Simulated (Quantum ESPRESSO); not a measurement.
```xyz
2
Lattice="2.796 0.000 0.000 0.000 2.796 0.000 0.000 0.000 2.796" Properties=species:S:1:pos:R:3 pbc="T T T" subject="BeSi (Pm-3m): what a setting does to the phonons" method="DFT LDA, scalar-relativistic, plane waves, JTH PAW pseudopotentials" program="Quantum ESPRESSO 7.5" settings_of_one_run="cutoff 40 Ry, 12×12×12 k-mesh, Marzari-Vanderbilt occupations, smearing width 0.02 Ry, response threshold 1.00e-18, q point (0.5, 0, 0), SCF threshold 1.00e-12 Ry" cost="56 runs, 25 min in all on 4 MPI ranks of Arm Neoverse V1, shared host (the runs of this entry)" notes="The structure was built from a prototype and need not be the compound’s stable phase. The step to the tightest k divisions still moves a mode by 22.2 cm⁻¹, so that series is not converged. Loose values of k divisions turn the lowest mode imaginary, an artefact that vanishes at the tightest setting. These are harmonic frequencies at zero temperature: anharmonic shifts and linewidths and thermal expansion are left out. In a metal the frequencies hang on the k mesh and the smearing, most of all near Kohn anomalies." space_group_after_relaxation="Pm-3m" volume_per_atom="10.9 Å³" shift_between_the_two_tightest_values_of_ecutwfc="0.16 cm⁻¹" shift_between_the_two_tightest_values_of_k_divisions="22 cm⁻¹" shift_between_the_two_tightest_values_of_ecutrho_ecutwfc="0.0100 cm⁻¹" shift_between_the_two_tightest_values_of_conv_thr="0.010 cm⁻¹" shift_between_the_two_tightest_values_of_tr2_ph="0.010 cm⁻¹" cheapest_settings_within_5_cm_minus1_each="25 Ry, 16×16×16 k-points, tr2_ph 1e-12"
Be    0.000    0.000    0.000
Si    1.398    1.398    1.398
```

[Host names and launcher messages were left out of these logs when they were recorded.]

[Logs are printed without paths, hosts, clocks, repeated set-up lines and the standing remarks that a program may print on its own settings, such as how far it seeks lower states.]

[Hosts, paths, dates, database ids (printed as entryN), source tags and the programs' standing remarks are cut or masked in the printed files.]
